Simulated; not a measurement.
## I(V) of Cu(111) / 1 layer hBN / Cu(111)

Aim: the current through Cu(111) / 1 layer hBN / Cu(111) against voltage, with the density solved under bias.

Program: an electronic-structure code. Level of theory: plane-wave DFT, PBE+D3(BJ), PAW files; relaxation of a short slab with its lowest layers held; PAW set soft_1, in the first sound run; inputs show where later runs differ. Results are calculated unless marked as measured.

## Step 1: Starting point

The cell holds 10 atoms: 8 Cu, 1 N and 1 B. Cell: a = 2.556 Å, b = 2.556 Å, c = 33.923 Å, α = 90.0°, β = 90.0°, γ = 120.0°. It derives from BN and Cu. Vacuum lies along c.

## Step 2: Relaxation of a short slab

The distances at the junction aren't known in advance. A short slab of four layers a side finds them cheaply; its lowest layers are held. D3(BJ) dispersion is added in case the barrier binds weakly; it also acts between the metal's atoms, where it tends to overbind.

The input, input.yaml:

```yaml
crystal:
  lattice:
    - [2.5561627297, 0.0, 0.0]
    - [-1.2780813649, 2.2137018601, 0.0]
    - [0.0, 0.0, 33.9225887747]
  atoms:
    - { symbol: Cu, position: [0.0, 0.0, 0.1768732935] }
    - { symbol: Cu, position: [0.3333333333, 0.6666666667, 0.2383986135] }
    - { symbol: Cu, position: [0.6666666667, 0.3333333333, 0.2999239335] }
    - { symbol: Cu, position: [0.0, 0.0, 0.3614492534] }
    - { symbol: "N", position: [0.0, 0.0, 0.4557816766] }
    - { symbol: B, position: [0.3333333333, 0.6666666667, 0.4557816766] }
    - { symbol: Cu, position: [0.0, 0.0, 0.5501140998] }
    - { symbol: Cu, position: [0.3333333333, 0.6666666667, 0.6116394198] }
    - { symbol: Cu, position: [0.6666666667, 0.3333333333, 0.6731647398] }
    - { symbol: Cu, position: [0.0, 0.0, 0.7346900598] }
kpoints:
  mp_grid: { grid: [11, 11, 1] }
hamiltonian:
  xc: pbe
  dispersion: d3bj
  pseudopotentials: { kind: paw, paw: { folder: soft_1 } }
scf:
  occupations: { method: fermi_dirac, width: 0.1 }
relax:
  f_tol: 0.03
  max_steps: 80
  constraints: [{ sites: [0, 1] }]
output:
  write_potential: true
  write_density: true
  volumetric_format: npy
```

On the command line:

```console
$ dft run input.yaml --threads 4 --pin off --max-ram 15360MiB --backend cpu --events-out ev --progress --plain --runs-dir out
```

Numbers of over 12 decimals in the logs are rounded to 6 here.

What it wrote:

```text
Engine: dft, x86_64-unknown-linux-gnu
Pseudopotentials: kind: paw
Pseudopotential: Cu, paw, valence charge 19, recommended cutoff 420 eV (normal), soft_1/Cu.paw
Pseudopotential: N, paw, valence charge 5, recommended cutoff 420 eV (normal), soft_1/N.paw
Pseudopotential: B, paw, valence charge 3, recommended cutoff 420 eV (normal), soft_1/B.paw
Functional definition: PBE
  parameter kappa = 0.804
  parameter beta = 0.066725
  exchange = pbe_x(kappa = kappa, mu = beta*pi^2/3)
  correlation = pbe_c(beta = beta)
Crystal: 10 atoms, lattice volume = 191.954 Å³
Basis set: ecut = 420 eV, 3827 PW (Γ), exchange–correlation on 36×36×480 points (8 copies of the dense FFT grid, shifted against one another)
Bands: 96, of which v1, the nominal top of the filled ones, is band 80 counted from 1 (79 counted from 0)
Symmetry: 6 space group operations
Space group: P3m1 (ITA 156), of the structure as read, at distance tolerance 5.8e-5 Å
k-points: 16 of 121 (time reversal used)
Non-local potential: Cu, projectors of the file, l = 0: 3, l = 1: 2, l = 2: 3, l = 3: 1
Non-local potential: N, projectors of the file, l = 0: 2, l = 1: 2, l = 2: 1
Non-local potential: B, projectors of the file, l = 0: 2, l = 1: 2, l = 2: 1
PAW form: soft (Blöchl's): semilocal exchange-correlation on the pseudo side does not see the compensation charge
PAW one-centre angular grid: Cu, 590 points (default); XC on 64 Gauss nodes
PAW one-centre angular grid: N, 110 points (default); XC on 64 Gauss nodes
PAW one-centre angular grid: B, 110 points (default); XC on 64 Gauss nodes
Initial wavefunctions: pseudopotential atomic-orbital guess
Functional: x = pbe(κ = 0.804, μ = 0.219515), c = pbe(β = 0.066725)
SCF iter   1: F=—  HF=-53554.600002 eV  |F-HF|=—  |Δ(HF+E_count)|=         —  Δρ=2.01e-1  dr2=6.48e1  ethr=3.10e-3  ⟨swp⟩=6.2  Hψ=6031  notcnv=0  defer=17
preconditioner: auto → LDOS  [metal: Δε(μ)=0.063 eV  Ē_g=8.113 eV  σ=0.100 eV  W_gap=0.15  n_scr=28 (ndim 8)  ℏωp=26.3 eV  f_vac=0.360  D(μ)=6.79/eV (n_scr^D=26)  β→1.0]
SCF iter   2: F=—  HF=-53585.876032 eV  |F-HF|=—  |Δ(HF+E_count)|=    3.13e1  Δρ=3.30e-1  dr2=1.57e2  ethr=3.10e-3  ⟨swp⟩=4.1  Hψ=4975  notcnv=0  defer=77  recentre
SCF iter   3: F=—  HF=-53546.971582 eV  |F-HF|=—  |Δ(HF+E_count)|=    3.89e1  Δρ=6.21e-2  dr2=6.49e0  ethr=3.10e-3  ⟨swp⟩=4.0  Hψ=4163  notcnv=0  defer=86
SCF iter   4: F=—  HF=-53546.585510 eV  |F-HF|=—  |Δ(HF+E_count)|=   3.86e-1  Δρ=4.95e-2  dr2=2.97e0  ethr=3.10e-3  ⟨swp⟩=2.3  Hψ=2701  notcnv=0  defer=80
SCF iter   5: F=—  HF=-53546.087685 eV  |F-HF|=—  |Δ(HF+E_count)|=   4.98e-1  Δρ=9.44e-3  dr2=3.33e-1  ethr=1.85e-3  ⟨swp⟩=2.1  Hψ=2533  notcnv=0  defer=81
SCF iter   6: F=—  HF=-53546.064462 eV  |F-HF|=—  |Δ(HF+E_count)|=   2.32e-2  Δρ=3.77e-3  dr2=4.70e-2  ethr=2.08e-4  ⟨swp⟩=2.2  Hψ=2103  notcnv=0  defer=81
SCF iter   7: F=—  HF=-53546.060643 eV  |F-HF|=—  |Δ(HF+E_count)|=   3.82e-3  Δρ=2.57e-3  dr2=7.54e-3  ethr=2.94e-5  ⟨swp⟩=2.2  Hψ=2449  notcnv=0  defer=80
SCF iter   8: F=—  HF=-53546.059422 eV  |F-HF|=—  |Δ(HF+E_count)|=   1.22e-3  Δρ=8.43e-4  dr2=1.18e-3  ethr=4.71e-6  ⟨swp⟩=2.1  Hψ=2194  notcnv=0  defer=80
SCF iter   9: F=—  HF=-53546.059376 eV  |F-HF|=—  |Δ(HF+E_count)|=   4.66e-5  Δρ=2.74e-4  dr2=1.53e-4  ethr=7.36e-7  ⟨swp⟩=2.0  Hψ=2126  notcnv=0  defer=80
SCF iter  10: F=—  HF=-53546.059426 eV  |F-HF|=—  |Δ(HF+E_count)|=   5.07e-5  Δρ=2.47e-4  dr2=8.26e-5  ethr=9.59e-8  ⟨swp⟩=2.2  Hψ=2324  notcnv=0  defer=80
SCF iter  11: F=-53546.059422 eV  HF=-53546.059422 eV  |F-HF|=3.87e-7  |Δ(HF+E_count)|=   4.05e-6  Δρ=7.43e-5  dr2=7.13e-6  ethr=1.41e-8  ⟨swp⟩=10.3  Hψ=13018  notcnv=0
SCF 1 converged in 11 iterations: F = -53546.059422 eV  dr2 = 7.13e-6
  greatest PAW one-centre occupation: 1.000 electrons in one spin orbital (limit 2), on the Cu atom at site 0 (counted from 0), in its partial waves of l = 0
relax step   1: F+E_penalty+E_count = -53546.05942186 eV  Δ(F+E_penalty+E_count) = +0.000e0 eV  max|allowed force component| = 1.792e-1 eV/Å  Δτ_max = 0.0000 Å  (11 SCF iters, dr2 threshold 2.25e-5 eV, accepted)
Initial density: handed on by an earlier stage of this run
Initial wavefunctions: those handed on with the density
iter 1 solved again at ethr=8.20e-4 eV; its pass at ethr=3.10e-3 eV (dr2=1.31e0 eV) is discarded
SCF iter   1: F=—  HF=-53546.276427 eV  |F-HF|=—  |Δ(HF+E_count)|=         —  Δρ=2.59e-2  dr2=1.32e0  ethr=8.20e-4  ⟨swp⟩=1.2  Hψ=6271  notcnv=0  defer=56
preconditioner: auto → LDOS  [metal: Δε(μ)=0.093 eV  Ē_g=8.957 eV  σ=0.100 eV  W_gap=0.23  n_scr=28 (ndim 8)  ℏωp=26.3 eV  f_vac=0.370  D(μ)=2.80/eV (n_scr^D=16)  β→1.0]
SCF iter   2: F=—  HF=-53546.426768 eV  |F-HF|=—  |Δ(HF+E_count)|=   1.50e-1  Δρ=3.47e-2  dr2=1.94e0  ethr=8.20e-4  ⟨swp⟩=3.4  Hψ=3027  notcnv=0  defer=56
SCF iter   3: F=—  HF=-53546.090839 eV  |F-HF|=—  |Δ(HF+E_count)|=   3.36e-1  Δρ=4.32e-3  dr2=2.53e-1  ethr=8.20e-4  ⟨swp⟩=2.0  Hψ=2853  notcnv=0  defer=87
SCF iter   4: F=—  HF=-53546.090898 eV  |F-HF|=—  |Δ(HF+E_count)|=   5.90e-5  Δρ=5.89e-3  dr2=4.61e-2  ethr=1.58e-4  ⟨swp⟩=2.2  Hψ=2262  notcnv=0  defer=87
SCF iter   5: F=—  HF=-53546.085679 eV  |F-HF|=—  |Δ(HF+E_count)|=   5.22e-3  Δρ=3.10e-3  dr2=1.08e-2  ethr=2.88e-5  ⟨swp⟩=2.6  Hψ=2458  notcnv=0  defer=87
SCF iter   6: F=—  HF=-53546.083772 eV  |F-HF|=—  |Δ(HF+E_count)|=   1.91e-3  Δρ=3.25e-4  dr2=9.64e-4  ethr=6.78e-6  ⟨swp⟩=2.7  Hψ=2361  notcnv=0  defer=87
SCF iter   7: F=—  HF=-53546.083938 eV  |F-HF|=—  |Δ(HF+E_count)|=   1.65e-4  Δρ=3.31e-4  dr2=3.72e-4  ethr=6.02e-7  ⟨swp⟩=2.0  Hψ=2179  notcnv=0  defer=87
SCF iter   8: F=—  HF=-53546.083974 eV  |F-HF|=—  |Δ(HF+E_count)|=   3.61e-5  Δρ=1.33e-4  dr2=7.02e-5  ethr=2.32e-7  ⟨swp⟩=2.0  Hψ=2133  notcnv=0  defer=87
SCF iter   9: F=—  HF=-53546.083968 eV  |F-HF|=—  |Δ(HF+E_count)|=   6.17e-6  Δρ=7.68e-5  dr2=7.70e-6  ethr=4.38e-8  ⟨swp⟩=2.0  Hψ=2121  notcnv=0  defer=87
SCF iter  10: F=-53546.083975 eV  HF=-53546.083972 eV  |F-HF|=3.56e-6  |Δ(HF+E_count)|=   4.19e-6  Δρ=3.08e-5  dr2=1.53e-6  ethr=1.25e-9  ⟨swp⟩=10.8  Hψ=13213  notcnv=0
SCF 2 converged in 10 iterations: F = -53546.083975 eV  dr2 = 1.53e-6
relax step   2: F+E_penalty+E_count = -53546.08397548 eV  Δ(F+E_penalty+E_count) = -2.455e-2 eV  max|allowed force component| = 1.162e-1 eV/Å  Δτ_max = 0.1944 Å  (10 SCF iters, dr2 threshold 2.01e-6 eV, accepted)
iter 1 solved again at ethr=8.14e-4 eV; its pass at ethr=3.10e-3 eV (dr2=1.30e0 eV) is discarded
SCF iter   1: F=—  HF=-53546.297423 eV  |F-HF|=—  |Δ(HF+E_count)|=         —  Δρ=2.56e-2  dr2=1.30e0  ethr=8.14e-4  ⟨swp⟩=1.0  Hψ=6458  notcnv=0  defer=69
[...]
SCF iter   7: F=—  HF=-53546.103245 eV  |F-HF|=—  |Δ(HF+E_count)|=   2.09e-4  Δρ=2.90e-4  dr2=3.97e-4  ethr=5.03e-7  ⟨swp⟩=2.0  Hψ=2072  notcnv=0  defer=83
SCF iter   8: F=—  HF=-53546.103286 eV  |F-HF|=—  |Δ(HF+E_count)|=   4.13e-5  Δρ=1.80e-4  dr2=1.33e-4  ethr=2.48e-7  ⟨swp⟩=2.0  Hψ=1959  notcnv=0  defer=83
SCF iter   9: F=—  HF=-53546.103284 eV  |F-HF|=—  |Δ(HF+E_count)|=   2.30e-6  Δρ=9.05e-5  dr2=1.14e-5  ethr=8.33e-8  ⟨swp⟩=2.0  Hψ=2035  notcnv=0  defer=83
SCF iter  10: F=—  HF=-53546.103240 eV  |F-HF|=—  |Δ(HF+E_count)|=   4.34e-5  Δρ=2.76e-5  dr2=1.19e-6  ethr=7.12e-9  ⟨swp⟩=2.0  Hψ=2178  notcnv=0  defer=83
SCF iter  11: F=—  HF=-53546.103243 eV  |F-HF|=—  |Δ(HF+E_count)|=   2.54e-6  Δρ=8.81e-6  dr2=1.30e-7  ethr=7.45e-10  ⟨swp⟩=2.0  Hψ=2260  notcnv=0  defer=83
SCF iter  12: F=-53546.103244 eV  HF=-53546.103244 eV  |F-HF|=5.12e-7  |Δ(HF+E_count)|=   1.05e-6  Δρ=3.39e-6  dr2=2.59e-8  ethr=6.25e-11  ⟨swp⟩=9.6  Hψ=9987  notcnv=0
SCF 3 converged in 12 iterations: F = -53546.103244 eV  dr2 = 2.59e-8
relax step   3: F+E_penalty+E_count = -53546.10324419 eV  Δ(F+E_penalty+E_count) = -1.927e-2 eV  max|allowed force component| = 2.782e-2 eV/Å  Δτ_max = 0.1927 Å  (12 SCF iters, accepted)
[...]
relax step   4: F+E_penalty+E_count = -53546.11983309 eV  Δ(F+E_penalty+E_count) = -1.659e-2 eV  max|allowed force component| = 2.623e-2 eV/Å  Δτ_max = 0.1951 Å  (12 SCF iters, accepted)
[...]
relax step   5: F+E_penalty+E_count = -53546.13487912 eV  Δ(F+E_penalty+E_count) = -1.505e-2 eV  max|allowed force component| = 2.607e-2 eV/Å  Δτ_max = 0.1947 Å  (12 SCF iters, accepted)
iter 1 solved again at ethr=1.11e-3 eV; its pass at ethr=3.10e-3 eV (dr2=1.78e0 eV) is discarded
SCF iter   1: F=—  HF=-53546.422709 eV  |F-HF|=—  |Δ(HF+E_count)|=         —  Δρ=2.99e-2  dr2=1.78e0  ethr=1.11e-3  ⟨swp⟩=1.1  Hψ=6004  notcnv=0  defer=67
preconditioner: auto → LDOS  [metal: Δε(μ)=0.109 eV  Ē_g=9.034 eV  σ=0.100 eV  W_gap=0.26  n_scr=28 (ndim 8)  ℏωp=26.3 eV  f_vac=0.388  D(μ)=2.92/eV (n_scr^D=16)  β→1.0]
SCF iter   2: F=—  HF=-53546.621359 eV  |F-HF|=—  |Δ(HF+E_count)|=   1.99e-1  Δρ=3.95e-2  dr2=2.51e0  ethr=1.11e-3  ⟨swp⟩=3.3  Hψ=2891  notcnv=0  defer=67
SCF iter   3: F=—  HF=-53546.167592 eV  |F-HF|=—  |Δ(HF+E_count)|=   4.54e-1  Δρ=8.52e-3  dr2=4.33e-1  ethr=1.11e-3  ⟨swp⟩=2.0  Hψ=2857  notcnv=0  defer=82
SCF iter   4: F=—  HF=-53546.149470 eV  |F-HF|=—  |Δ(HF+E_count)|=   1.81e-2  Δρ=4.38e-3  dr2=4.94e-2  ethr=2.71e-4  ⟨swp⟩=2.0  Hψ=2288  notcnv=0  defer=82
SCF iter   5: F=—  HF=-53546.149892 eV  |F-HF|=—  |Δ(HF+E_count)|=   4.22e-4  Δρ=4.08e-3  dr2=2.01e-2  ethr=3.09e-5  ⟨swp⟩=2.4  Hψ=2175  notcnv=0  defer=82
SCF iter   6: F=—  HF=-53546.146382 eV  |F-HF|=—  |Δ(HF+E_count)|=   3.51e-3  Δρ=5.96e-4  dr2=1.79e-3  ethr=1.26e-5  ⟨swp⟩=2.0  Hψ=2397  notcnv=0  defer=79
SCF iter   7: F=—  HF=-53546.146579 eV  |F-HF|=—  |Δ(HF+E_count)|=   1.97e-4  Δρ=3.84e-4  dr2=7.16e-4  ethr=1.12e-6  ⟨swp⟩=2.0  Hψ=2115  notcnv=0  defer=79
SCF iter   8: F=—  HF=-53546.146614 eV  |F-HF|=—  |Δ(HF+E_count)|=   3.42e-5  Δρ=2.02e-4  dr2=2.65e-4  ethr=4.48e-7  ⟨swp⟩=2.0  Hψ=1956  notcnv=0  defer=79
SCF iter   9: F=—  HF=-53546.146625 eV  |F-HF|=—  |Δ(HF+E_count)|=   1.11e-5  Δρ=8.98e-5  dr2=1.37e-5  ethr=1.65e-7  ⟨swp⟩=1.9  Hψ=1761  notcnv=0  defer=79
SCF iter  10: F=—  HF=-53546.146589 eV  |F-HF|=—  |Δ(HF+E_count)|=   3.56e-5  Δρ=3.70e-5  dr2=2.30e-6  ethr=8.56e-9  ⟨swp⟩=2.1  Hψ=2163  notcnv=0  defer=79
SCF iter  11: F=—  HF=-53546.146593 eV  |F-HF|=—  |Δ(HF+E_count)|=   4.09e-6  Δρ=1.18e-5  dr2=2.50e-7  ethr=1.44e-9  ⟨swp⟩=2.1  Hψ=2113  notcnv=0  defer=79
SCF iter  12: F=-53546.146595 eV  HF=-53546.146595 eV  |F-HF|=3.90e-7  |Δ(HF+E_count)|=   1.33e-6  Δρ=3.99e-6  dr2=2.45e-8  ethr=6.25e-11  ⟨swp⟩=10.0  Hψ=10752  notcnv=0
SCF 6 converged in 12 iterations: F = -53546.146595 eV  dr2 = 2.45e-8
relax step   6: F+E_penalty+E_count = -53546.14659490 eV  Δ(F+E_penalty+E_count) = -1.172e-2 eV  max|allowed force component| = 2.061e-2 eV/Å  Δτ_max = 0.1948 Å  (12 SCF iters, accepted)
NSCF: frozen V_eff on 16 k-points
the band table was solved once a step of the walk had ended and its energy, with any forces and stress, was formed, with the checks that follow a solve (7557 applications of the Hamiltonian). They found nothing against the state; the energy, forces and stress were not computed again (output.eigenvalues in the input reference)
WARN: The output density's exchange-correlation potential varies sharply where the density is thin. Do not read a vacuum level from v_tot or v_xc, or from such a field of the output density. On a cell that repeats whose density bears no net charge and no dipole along the vacuum's axis use v_es (v_loc + v_h of the components); under efield.dipole_correction with no amplitude use v_es + v_field, which holds any externa [...]
SCF converged after 12 iterations
Free energy (F): -53546.146595 eV
Harris-Foulkes:  -53546.146595 eV  (|F-HF|=3.90e-7)
Internal energy: -53546.059148 eV  (E = F + TS)
E sigma→0 (E₀):  -53546.102872 eV
Entropy (-TS):   -0.087447 eV (-8.745 meV/atom)
Fermi energy:    6.764005 eV
--- Per-component energies (eV) ---
  E_band       = -4395.594581
  E_kinetic    = 2271.877095
  E_local      = -369650.234732  (includes V_loc(G=0)·N_el)
  E_nonlocal   = 7173.456084
  E_hartree    = 181301.682705
  E_xc         = -640.094312
  E_vxc        = -820.956279  (∫ρ·V_xc dr)
  E_paw        = -14736.424220  (= ΣΔE_a)
  E_vpaw       = -5973.101221  (= ΣTr[D̂ρ^β])
  E_aug_tail   = 0.008739  (compensation charges beyond the density's cutoff)
  E_ewald      = 140737.847552
  E_disp       = -4.178059  (pairwise vdW)
  E_smearing   = -0.087447  (= −TS)
  E_closure    = 0.000000  (closes the sum)
  Σ components = -53546.146595   (vs F -53546.146595, Δ=0.00e0)
--- Forces (eV/Å), atoms counted from 1 ---
  atom   1  Cu     0.00000000    -0.00000000     0.17474703
  atom   2  Cu    -0.00000000     0.00000000    -0.11928175
  atom   3  Cu     0.00000000    -0.00000000    -0.00318184
  atom   4  Cu    -0.00000000     0.00000000     0.00945744
  atom   5  N      0.00000000    -0.00000000    -0.02060966
  atom   6  B      0.00000000     0.00000000     0.00314467
  atom   7  Cu     0.00000000    -0.00000000     0.00022028
  atom   8  Cu     0.00000000     0.00000000    -0.01458603
  atom   9  Cu     0.00000000    -0.00000000    -0.01424186
  atom  10  Cu    -0.00000000     0.00000000    -0.01579742
  max |Σ_I F_I| component: 1.29e-4 eV/Å
--- Band table (eV; the first three rows and the last of 16) ---
  k-point 0: bands = [... 76 lower, 5.0702, 5.0702, 5.2420, 5.2420, 5.2568, 5.2568, 5.5186, 6.0065, ... 12 higher]
  k-point 1: bands = [... 76 lower, 5.0418, 5.0439, 5.0692, 5.1832, 5.2446, 5.2580, 6.0458, 6.4891, ... 12 higher]
  k-point 2: bands = [... 76 lower, 5.0417, 5.0648, 5.2513, 5.2615, 5.3516, 5.5436, 6.8897, 7.3208, ... 12 higher]
  k-point 15: bands = [... 76 lower, 8.2506, 9.2967, 9.3416, 9.6216, 9.7228, 10.2793, 10.4352, 10.8487, ... 12 higher]
--- Relaxed structure (6 steps of the walk, 6 accepted, 0 SCFs on fresh bases) ---
  F+E_penalty+E_count = -53546.14659490 eV   max|allowed force component| = 2.061e-2 eV/Å
  atoms:
    - { symbol: Cu, position: [-1.4802973661453342e-17, -2.5905203907947246e-17, 0.1768732935] }
    - { symbol: Cu, position: [0.333333, 0.666667, 0.238399] }
    - { symbol: Cu, position: [0.666667, 0.333333, 0.298905] }
    - { symbol: Cu, position: [-1.5454720002738442e-17, -2.329821854283234e-17, 0.359151] }
    - { symbol: N, position: [-1.8407161907361425e-17, -1.1488450924455379e-17, 0.443071] }
    - { symbol: B, position: [0.333333, 0.666667, 0.443055] }
    - { symbol: Cu, position: [-2.1853700573681208e-17, 2.2977037406883647e-18, 0.525248] }
    - { symbol: Cu, position: [0.333333, 0.666667, 0.585407] }
    - { symbol: Cu, position: [0.666667, 0.333333, 0.645816] }
    - { symbol: Cu, position: [-2.289184494485751e-17, 6.45028122535294e-18, 0.706163] }
```

The job ended after 70 s (4 threads of AMD EPYC 7R13 (Zen 3), shared host; peak memory 0.89 GiB).

The steps of the relaxation:

| step | energy less that of the first step (eV) | largest force component (eV/Å) |
| --- | --- | --- |
| 1 | 0.0000 | 0.1792 |
| 2 | -0.0246 | 0.1162 |
| 3 | -0.0438 | 0.0278 |
| 4 | -0.0604 | 0.0262 |
| 5 | -0.0755 | 0.0261 |
| 6 | -0.0872 | 0.0206 |

Forces are held to the 6 operations that the run works with; a distortion that breaks them can't arise in this run.

The atoms that moved most (Å):

| atom | dx | dy | dz | length |
| --- | --- | --- | --- | --- |
| Cu10 | 0.000 | 0.000 | -0.968 | 0.968 |
| Cu9 | 0.000 | 0.000 | -0.928 | 0.928 |
| Cu8 | 0.000 | 0.000 | -0.890 | 0.890 |
| Cu7 | 0.000 | 0.000 | -0.844 | 0.844 |
| B6 | 0.000 | 0.000 | -0.432 | 0.432 |
| N5 | 0.000 | 0.000 | -0.431 | 0.431 |
| Cu4 | 0.000 | 0.000 | -0.078 | 0.078 |
| Cu3 | 0.000 | 0.000 | -0.035 | 0.035 |

The relaxed structure:

```cif
data_structure
_symmetry_space_group_name_H-M 'P 1'
_symmetry_Int_Tables_number 1
_cell_length_a 2.5562
_cell_length_b 2.5562
_cell_length_c 33.9226
_cell_angle_alpha 90.000
_cell_angle_beta 90.000
_cell_angle_gamma 120.000
_cell_volume 191.95
loop_
_atom_site_label
_atom_site_type_symbol
_atom_site_fract_x
_atom_site_fract_y
_atom_site_fract_z
_atom_site_occupancy
Cu1 Cu 0.00000 0.00000 0.17687 1
Cu2 Cu 0.33333 0.66667 0.23840 1
Cu3 Cu 0.66667 0.33333 0.29891 1
Cu4 Cu 0.00000 0.00000 0.35915 1
N5 N 0.00000 0.00000 0.44307 1
B6 B 0.33333 0.66667 0.44306 1
Cu7 Cu 0.00000 0.00000 0.52525 1
Cu8 Cu 0.33333 0.66667 0.58541 1
Cu9 Cu 0.66667 0.33333 0.64582 1
Cu10 Cu 0.00000 0.00000 0.70616 1
```

Numbers from this step:

| Property | Result |
| --- | --- |
| free energy | -53546.1466 eV |
| energy at zero smearing | -53546.1029 eV |
| Fermi energy | 6.764 eV |

The largest force component on a free atom ends at 0.021 eV/Å, under the tolerance of 0.03, after 6 steps.

[end of part 1 of 2]

[Logs are printed without paths, hosts, clocks, repeated set-up lines and the standing remarks that a program may print on its own settings, such as how far it seeks lower states.]

[Hosts, paths, dates, database ids (printed as entryN), source tags and the programs' standing remarks are cut or masked in the printed files.]
